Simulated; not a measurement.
# Ag(111) / 3 layers Au(111) / Ag(111): resistance against film thickness

Aim: what a thin film of another metal adds to the resistance, first Ag(111) / 3 layers Au(111) / Ag(111).

Main program and level: unnamed code; plane-wave DFT, LDA, PAW files; ballistic transport by layer matching (Landauer), zero bias.

### 1. The starting structure

The cell holds 11 atoms: 8 Ag and 3 Au. Cell: a = 2.889 Å, b = 2.889 Å, c = 25.963 Å, α = 86.8°, β = 93.2°, γ = 120.0°. It derives from Ag and Au. Regions: lead, 8 atoms (8 Ag); films, 3 atoms (3 Au). The structure is stacked along c, and the current runs across the ab planes.

### 2. With 3 layers

The film is laid into the lead at the lead's in-plane lattice, and the cell closes on the lead's own image. The mesh across the current, 28×28, is finer than the density's, because channels open and close sharply across the zone. Energies from -1 to 1 eV in steps of 0.036 eV cover the slope of the Fermi function at 300 K, so the program can form a conductance.

input.yaml

```yaml
crystal:
  lattice:
    - [2.8893797293, 0.0, 0.0]
    - [-1.4446898646, 2.5022762467, 0.0]
    - [-1.4446898646, 0.8340920822, 25.9096262762]
  atoms:
    - { symbol: Ag, position: [0.0151756252, 0.9848243748, 0.0455268757] }
    - { symbol: Ag, position: [0.378860209, 0.621139791, 0.1365806271] }
    - { symbol: Ag, position: [0.7425447928, 0.2574552072, 0.2276343785] }
    - { symbol: Ag, position: [0.1062293766, 0.8937706234, 0.3186881299] }
    - { symbol: Au, position: [0.4698255568, 0.5301744432, 0.4094766704] }
    - { symbol: Au, position: [0.8333333333, 0.1666666667, 0.5] }
    - { symbol: Au, position: [0.1968411099, 0.8031588901, 0.5905233296] }
    - { symbol: Ag, position: [0.56043729, 0.43956271, 0.6813118701] }
    - { symbol: Ag, position: [0.9241218738, 0.0758781262, 0.7723656215] }
    - { symbol: Ag, position: [0.2878064576, 0.7121935424, 0.8634193729] }
    - { symbol: Ag, position: [0.6514910414, 0.3485089586, 0.9544731243] }
kpoints:
  mp_grid: { grid: [15, 15, 1] }
hamiltonian:
  xc: lda
scf:
  occupations: { method: fermi_dirac, width: 0.1 }
output:
  transmission: { leads: [[0, 1]], kmesh: [28, 28], e_range: [-1.0, 1.0], de: 0.036 }
  write_potential: true
  write_density: true
  volumetric_format: npy
  elf: true
```

On the command line:

```console
dft run input.yaml --threads 4 --pin off --max-ram 8192MiB --backend cpu --events-out ev --progress --plain --runs-dir out
```

Numbers of over 12 decimals in the logs are rounded to 6 here.

What it wrote:

```text
Warning: crystal.symmetry: narrowed to the stabiliser of the k-point mesh — unitary ops 12 → 4; excluded 8 operations that carry a point of the 15×15×1 mesh (shift [0, 0, 0]) off the mesh (the run samples exactly the mesh kpoints.mp_grid names, as under crystal.symmetry.detect: false, and its converged state has the mesh's symmetry, not the crystal's; ε∞, the Born charges and the force constants of a linear response (`dielectric:` by the response, `phonons.method: dfpt`) are averaged over those of the crystal's operations that the state keeps within a tolerance, where `mesh_tensors`, `unaveraged_element` or `gamma_mean_max_change_ev_ang2` stands beside them; [rest of the remark cut]
Engine: dft, aarch64-unknown-linux-gnu
Pseudopotentials: kind: paw
Pseudopotential: Ag, paw, valence charge 19, recommended cutoff 420 eV (normal), Ag.paw
Pseudopotential: Au, paw, valence charge 19, recommended cutoff 420 eV (normal), Au.paw
Functional definition: SPW92
  exchange = slater_x
  correlation = pw_c
Crystal: 11 atoms, lattice volume = 187.327 Å³
Basis set: ecut = 420 eV, 3663 PW (Γ)
Bands: 126, of which v1, the nominal top of the filled ones, is band 105 counted from 1 (104 counted from 0)
Symmetry: 4 space group operations
k-points: 64 of 225
Non-local potential: Ag, projectors of the file, l = 0: 3, l = 1: 2, l = 2: 2, l = 3: 1
Non-local potential: Au, projectors of the file, l = 0: 3, l = 1: 2, l = 2: 2, l = 3: 1
PAW form: soft (Blöchl's): semilocal exchange-correlation on the pseudo side does not see the compensation charge
PAW frozen core: Ag, regenerated for the run's functional, and the local potential with it (the file was generated under x = pbe(κ = 0.804, μ = 0.219515), c = pbe(β = 0.066725))
PAW frozen core: Au, regenerated for the run's functional, and the local potential with it (the file was generated under x = pbe(κ = 0.804, μ = 0.219515), c = pbe(β = 0.066725))
PAW one-centre angular grid: Ag, 590 points (default); XC on 64 Gauss nodes
PAW one-centre angular grid: Au, 590 points (default); XC on 64 Gauss nodes
Initial density: superposition of atomic densities (neutral atoms: chi_scale 0, normalization atom), corrected by the library's trained network
Initial wavefunctions: pseudopotential atomic-orbital guess
Functional: x = slater, c = lda
SCF iter   1: F=—  HF=-98260.099653 eV  |F-HF|=—  |Δ(HF+E_count)|=         —  Δρ=1.28e-2  dr2=8.96e-1  ethr=1.77e-3  ⟨swp⟩=5.0  Hψ=24438  notcnv=0  defer=477
preconditioner: auto → Kerker (q_TF=auto, 2.779 Å⁻¹)  [metal: Δε(μ)=0.009 eV  Ē_g=10.989 eV  σ=0.100 eV  W_gap=0.02  n_scr=82 (ndim 8)  ℏωp=29.8 eV  f_vac=0.000  D(μ)=2.82/eV (n_scr^D=12)]
SCF iter   2: F=—  HF=-98260.028733 eV  |F-HF|=—  |Δ(HF+E_count)|=   7.09e-2  Δρ=4.59e-3  dr2=4.70e-1  ethr=4.29e-4  ⟨swp⟩=1.3  Hψ=9348  notcnv=0  defer=575
SCF iter   3: F=—  HF=-98260.016201 eV  |F-HF|=—  |Δ(HF+E_count)|=   1.25e-2  Δρ=1.43e-3  dr2=1.87e-1  ethr=2.25e-4  ⟨swp⟩=1.0  Hψ=7307  notcnv=0  defer=575
SCF iter   4: F=—  HF=-98260.012637 eV  |F-HF|=—  |Δ(HF+E_count)|=   3.56e-3  Δρ=9.46e-4  dr2=2.71e-2  ethr=8.93e-5  ⟨swp⟩=1.0  Hψ=7307  notcnv=0  defer=575
SCF iter   5: F=—  HF=-98260.011740 eV  |F-HF|=—  |Δ(HF+E_count)|=   8.97e-4  Δρ=4.04e-4  dr2=1.34e-3  ethr=1.30e-5  ⟨swp⟩=1.0  Hψ=7307  notcnv=0  defer=575
SCF iter   6: F=—  HF=-98260.011718 eV  |F-HF|=—  |Δ(HF+E_count)|=   2.15e-5  Δρ=9.57e-5  dr2=2.82e-5  ethr=6.42e-7  ⟨swp⟩=1.0  Hψ=7308  notcnv=0  defer=575
SCF iter   7: F=—  HF=-98260.011791 eV  |F-HF|=—  |Δ(HF+E_count)|=   7.28e-5  Δρ=2.89e-5  dr2=3.56e-6  ethr=1.35e-8  ⟨swp⟩=2.6  Hψ=14307  notcnv=0  defer=702
SCF iter   8: F=—  HF=-98260.011790 eV  |F-HF|=—  |Δ(HF+E_count)|=   4.11e-7  Δρ=1.19e-5  dr2=9.45e-7  ethr=1.71e-9  ⟨swp⟩=2.5  Hψ=12364  notcnv=0  defer=702
SCF iter   9: F=—  HF=-98260.011790 eV  |F-HF|=—  |Δ(HF+E_count)|=   1.39e-7  Δρ=3.31e-6  dr2=2.03e-7  ethr=4.52e-10  ⟨swp⟩=2.4  Hψ=11891  notcnv=0  defer=702
SCF iter  10: F=-98260.011790 eV  HF=-98260.011790 eV  |F-HF|=1.41e-8  |Δ(HF+E_count)|=   2.09e-8  Δρ=1.18e-6  dr2=1.54e-8  ethr=4.78e-11  ⟨swp⟩=8.6  Hψ=28210  notcnv=0
SCF 1 converged in 10 iterations: F = -98260.011790 eV  dr2 = 1.54e-8
  greatest PAW one-centre occupation: 1.003 electrons in one spin orbital (limit 2), on the Au atom at site 6 (counted from 0), in its partial waves of l = 0
transmission: 721 of 7174 steps passed
transmission: 1435 of 7174 steps passed
[...]
transmission: 7174 of 7174 steps passed
SCF converged after 10 iterations
Free energy (F): -98260.011790 eV
Harris-Foulkes:  -98260.011790 eV  (|F-HF|=1.41e-8)
Internal energy: -98259.918033 eV  (E = F + TS)
E sigma→0 (E₀):  -98259.964911 eV
Entropy (-TS):   -0.093758 eV (-8.523 meV/atom)
Fermi energy:    17.923558 eV
--- Per-component energies (eV) ---
  E_band       = -2561.053637
  E_kinetic    = 6033.066413
  E_local      = -22696.274322  (includes V_loc(G=0)·N_el)
  E_nonlocal   = 935.272925
  E_hartree    = 10137.027771
  E_xc         = -2149.706186
  E_vxc        = -2702.031063  (∫ρ·V_xc dr)
  E_paw        = -58431.626696  (= ΣΔE_a)
  E_vpaw       = -4405.153376  (= ΣTr[D̂ρ^β])
  E_aug_tail   = 0.006228  (compensation charges beyond the density's cutoff)
  E_ewald      = -32095.050779
  E_core_change = 7.366613  (= ΣΔE_core)
  E_smearing   = -0.093758  (= −TS)
  E_closure    = 0.000000  (closes the sum)
  Σ components = -98260.011790   (vs F -98260.011790, Δ=0.00e0)
--- Band table (eV; the first three rows and the last of 64) ---
  k-point 0: bands = [... 101 lower, 14.9031, 14.9388, 14.9437, 15.1483, 15.1496, 15.6986, 15.7003, 16.7655, ... 17 higher]
  k-point 1: bands = [... 101 lower, 14.9207, 14.9379, 15.0280, 15.1554, 15.6623, 15.7085, 15.8480, 17.3036, ... 17 higher]
  k-point 2: bands = [... 101 lower, 14.9362, 14.9493, 15.1750, 15.4253, 15.7302, 16.3666, 16.5313, 18.1271, ... 17 higher]
  k-point 63: bands = [... 101 lower, 17.6463, 17.8974, 18.0954, 18.4334, 18.8774, 19.1746, 19.7057, 19.8860, ... 17 higher]
--- Transmission ---
  basis      : 61 plane waves across, 34 finite elements along
  points     : 211, standing for a mesh of 28 x 28
  filling    : by the input's occupations and mesh, since the crystals that have channels conduct as metals do. If one of these is a semiconductor, that mesh has misplaced its level
  energies   : 56 from -1.000000 to 0.980000 eV about the Fermi level, 0.036000 eV apart; the leads are filled to 0.000000 eV, and channels, transmission and decay are at 0.008000 eV
  crystal 0  : Ag1, at the sites [0, 1], period 2.3592 Å, over 18.87 Å; its Hamiltonian steps by up to 2.4 meV
    offset         : up to 0.0000 Å between an atom of the period and one for which it stands
    filled         : 29.3 meV over the level at which it is neutral
    channels       : 7.844388e-1 a spin
    conductance    : 8.4318e14 S/m² at 300 K; may be off by some 0.0 % by where its bands' edges are placed, 3.7 % from the k-mesh, 0.0 % from the distance to neutral
    slowest decay  : 0.0412 /Å at (-0.0714, 0.0714)
  junction   : crystal 0 to crystal 0, 0.70 to 24.25 Å
    transmission   : 7.417022e-1 a spin
    conductance    : 7.9531e14 S/m² at 300 K (8.2359e14 on every other point, 7.9545e14 on every other energy)
    error estimate : 0.0 % from the energy spacing and 0.0 % from band edges of the leads and from resonances (wavevectors taken as independent; lower de), 4.0 % from the k-mesh, 0.1 % from the steps of its leads' Hamiltonians or their offsets (lay more layers), 0.1 % from the distance to neutral
    resistance     : 7.1381e-5 Ω µm² beyond half of each lead's own
```

Run time: 3.2 min. Hardware: 4 threads of Arm Neoverse V2, shared host; peak memory 1.3 GiB.

The column dr2 measures how far the density is from self-consistency, as an energy; F and HF (Harris–Foulkes) agree once it is small.

Numbers from this step:

| Item | Value |
| --- | --- |
| free energy | -98260.0118 eV |
| energy at zero smearing | -98259.9649 eV |
| Fermi energy | 17.92 eV |
| cell area | 7.230 Å² |
| step of the lead's potential | 2.4 meV |
| ballistic conductance of the lead | 8.43e14 S/m² |
| estimated errors of the lead's conductance | 0, 3.7, 0 % (band edges, k-mesh, distance from neutral) |
| lead conductance per cell | 0.7868 G₀ |
| conductance of the junction | 7.95e14 S/m² |
| junction conductance per cell | 0.7421 G₀ |
| estimated errors of the junction's conductance | 0, 0, 4, 0.1, 0.1 % (energy step, band edges, k-mesh, leads' steps, distance from neutral) |
| area resistance that the stack adds (contact term taken off, spin by spin) | 0.07138 fΩ m² |

Per spin. The transmission, zone mean by energy, zero at the Fermi level:

```
energy (eV)  transmission, zone mean
     -1.000                    0.613
     -0.964                    0.618
     -0.892                    0.627
     -0.856                    0.636
     -0.784                    0.651
     -0.748                    0.654
     -0.676                    0.658
     -0.640                    0.660
     -0.568                    0.663
     -0.532                    0.680
     -0.460                    0.700
     -0.424                    0.708
     -0.352                    0.726
     -0.316                    0.735
     -0.244                    0.741
     -0.208                    0.741
     -0.136                    0.740
     -0.100                    0.743
     -0.028                    0.741
      0.008                    0.742
      0.080                    0.743
      0.116                    0.757
      0.188                    0.800
      0.224                    0.814
      0.296                    0.803
      0.332                    0.803
      0.404                    0.795
      0.440                    0.795
      0.512                    0.794
      0.548                    0.792
      0.620                    0.789
      0.656                    0.785
      0.728                    0.777
      0.764                    0.777
      0.836                    0.775
      0.872                    0.785
      0.944                    0.810
      0.980                    0.810
```

Per spin. The open channels, zone mean, lead by energy, zero at the Fermi level:

```
energy (eV)  open channels, zone mean, lead
     -1.000                           0.690
     -0.964                           0.690
     -0.892                           0.690
     -0.856                           0.690
     -0.784                           0.698
     -0.748                           0.698
     -0.676                           0.698
     -0.640                           0.698
     -0.568                           0.751
     -0.532                           0.767
     -0.460                           0.800
     -0.424                           0.800
     -0.352                           0.792
     -0.316                           0.792
     -0.244                           0.792
     -0.208                           0.792
     -0.136                           0.792
     -0.100                           0.792
     -0.028                           0.784
      0.008                           0.784
      0.080                           0.795
      0.116                           0.830
      0.188                           0.861
      0.224                           0.861
      0.296                           0.846
      0.332                           0.846
      0.404                           0.838
      0.440                           0.838
      0.512                           0.838
      0.548                           0.838
      0.620                           0.838
      0.656                           0.838
      0.728                           0.823
      0.764                           0.823
      0.836                           0.830
      0.872                           0.846
      0.944                           0.869
      0.980                           0.869
```

Transmission over k1 and k2. At 0.0080 eV from the Fermi level.

Ten even steps from '0' (0.00) to '9' (1.00), each cell a mean:
```
6999999999999997600000000004
8999999999999999840000000000
9999999999999999996000000000
9999999999999999999800000000
9999999999999999999992000000
9999999998888999999999400000
9999999988888888999999970000
9999999988899988889999999100
9999999988996669888999999921
7999999988990004988899999986
6999999988890000298899999998
6699999998889200099889999999
8349999999888944499889999999
9003999999988899998889999999
9000199999999888888889999999
9000007999999998888899999999
9000000499999999999999999999
9000000029999999999999999999
9000000000899999999999999999
9000000000069999999999999999
7300000000006799999999999999
6667777777777667899999999987
```
Columns: k1 (b1) from -0.5 to 0.464; rows upwards: k2 (b2) from -0.5 to 0.464.

Open channels over k1 and k2. At 0.0080 eV from the Fermi level.

Values, 12 rows by 16 columns, each cell a mean:
```
1.00 1.00 1.00 1.00 1.00 1.00 1.00 1.00 1.00 0.76 0.04 0.00 0.00 0.00 0.00 0.24
1.00 1.00 1.00 1.00 1.00 1.00 1.00 1.00 1.00 1.00 0.73 0.12 0.00 0.00 0.00 0.00
1.00 1.00 1.00 1.00 1.00 1.00 1.00 1.00 1.00 1.00 1.00 0.92 0.24 0.00 0.00 0.00
1.00 1.00 1.00 1.00 1.00 1.00 1.00 1.00 1.00 1.00 1.00 1.00 1.00 0.51 0.04 0.00
1.00 1.00 1.00 1.00 1.00 1.00 0.96 0.71 0.84 1.00 1.00 1.00 1.00 1.00 0.73 0.29
1.00 1.00 1.00 1.00 1.00 1.00 0.86 0.00 0.06 0.63 1.00 1.00 1.00 1.00 1.00 1.00
0.94 0.90 1.00 1.00 1.00 1.00 1.00 0.76 0.14 0.39 1.00 1.00 1.00 1.00 1.00 1.00
0.57 0.08 0.63 1.00 1.00 1.00 1.00 1.00 1.00 1.00 1.00 1.00 1.00 1.00 1.00 1.00
0.57 0.00 0.02 0.39 1.00 1.00 1.00 1.00 1.00 1.00 1.00 1.00 1.00 1.00 1.00 1.00
0.57 0.00 0.00 0.00 0.18 0.84 1.00 1.00 1.00 1.00 1.00 1.00 1.00 1.00 1.00 1.00
0.57 0.00 0.00 0.00 0.00 0.08 0.63 1.00 1.00 1.00 1.00 1.00 1.00 1.00 1.00 1.00
0.94 0.49 0.43 0.43 0.43 0.43 0.51 1.00 1.00 1.00 1.00 1.00 1.00 1.00 1.00 1.00
```
Columns: k1 (b1) from -0.5 to 0.464; rows upwards: k2 (b2) from -0.5 to 0.464.

ELF in the ca plane at fractional y = 0.076, with atoms of Ag within 0.2 Å of it. It is the smooth field of the valence electrons, not physical close to the nuclei.

Ten even steps from '0' (0.13) to '9' (0.68), each cell a mean:
```
74100000001243200122100011111368874211110000
31000000002577410100000011111379985211110000
10000110003788510100000011111368874111221100
00000110002676410112100011111245542123443100
21000000001343100245410112110112211135664201
63100000000111001578620122210011111136664201
95101000000000111588620112210012321124543100
96201000000011001466410111110146653112221000
```
Columns run along c (16.0 Å, from fractional 0.06 to 0.67 of the cell), rows up along a (2.9 Å).

Valence density in the ca plane at fractional y = 0.076, with atoms of Ag within 0.2 Å of it. It is the smooth field of the valence electrons, not physical close to the nuclei.

Ten steps, logarithmic in the rise over the least value, from '0' (0 e/Å³) to '9' (12 e/Å³), each cell a mean:
```
85210111002455311244310011111379985211110000
53101111113788521111100011112479985211110000
21001221124898631111000011111478974212321001
10001221114787521233210112111246653224553112
32101111012455312466521122211123321236764212
74211111001222112688741123211011211246764212
97310110000011013699741122211123332235653111
97310110000122112577631112211246763223321000
```
Columns run along c (16.0 Å, from fractional 0.06 to 0.67 of the cell), rows up along a (2.9 Å).

Electrostatic potential energy in the ca plane at fractional y = 0.076, with atoms of Ag within 0.2 Å of it. With pseudopotentials it is smooth inside the atoms' cores, unlike the true potential.

Ten even steps from '0' (-24 eV) to '9' (21 eV), each cell a mean:
```
25899999999655799876899999999710004899999999
68999999997322589999999999999600004899999999
99999889996211489999999999999710006998889999
99999889997322589987899999999863258986458998
78999999998656899644589998899998889973026898
36899999999988998421369998899999999972026998
13799999999999998411369998899998789985358999
03799999999988998533489999999862137998789999
```
Columns run along c (16.0 Å, from fractional 0.06 to 0.67 of the cell; values clipped at the 3rd and 97th percentile), rows up along a (2.9 Å).

The lead's potential steps by 2.4 meV from period to period, small in itself. The program estimates the junction's conductance to 4 % from the k-mesh, 0.1 % from the leads' distance from neutral and 0.1 % from their steps.

By hand: 1/G − 1/G_lead = 1/0.7953 − 1/0.8432 = 0.0714 fΩ m² with G in 10¹⁵ S/m².

(Part 1 of 2 ends here.)

[Logs are printed without paths, hosts, clocks, repeated set-up lines and the standing remarks that a program may print on its own settings, such as how far it seeks lower states.]

[Hosts, paths, dates, database ids (printed as entryN), source tags and the programs' standing remarks are cut or masked in the printed files.]
